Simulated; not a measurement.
Computed results, one entry a study.

Pt in Ni(111), 2x2: scattering by a point defect. The cell holds 44 atoms: 43 Ni and 1 Pt. Cell: a = 4.984 Å, b = 4.984 Å, c = 22.427 Å, α = 86.8°, β = 93.2°, γ = 120.0°. It derives from Ni. Regions: lead, 24 atoms (24 Ni); scattering region, 20 atoms (19 Ni and 1 Pt). The structure is stacked along c, and the current runs across the ab planes. The calculation used plane-wave DFT, PBE, PAW files, collinear spin; ballistic transport by layer matching (Landauer), zero bias; PAW set soft_1 (and 1 further level or step), with cutoff 420 eV, 5×5×1 k-mesh, Fermi-Dirac occupations, smearing width 0.1 eV, face Ni(111), defect Pt, site substitutional, lateral cell 2x2, PAW set soft 1, starting moments on Ni, summing to 43 μB in one of its runs. The share of channels that pass, rigid is 0.915, the area resistance, rigid is 0.0550 fΩ m² and the resistivity per at.% from the area resistance, times 3/4, rigid is 0.811 µΩ cm. It took 1 run, 17 min in all on 4 threads of Arm Neoverse V1, shared host (the runs of this entry). The plane of defects adds 0.055 fΩ m². Scaled to one atomic per cent that is 1.1 µΩ cm as it stands and 0.81 with the factor 3/4 for isotropic scattering on a spherical Fermi surface. These are rough estimates of the dilute value, not bounds. One Pt in each 2x2 cell reflects 8.5 % of the lead's channels. The run is spin-polarised, with a total moment of 29.05 μB a cell (absolute 32.77). Spin-orbit coupling is left out, which matters for Pt. One magnetic start was tried, and the two spins conduct in parallel without mixing.

[Hosts, paths, dates, database ids (printed as entryN), source tags and the programs' standing remarks are cut or masked in the printed files.]
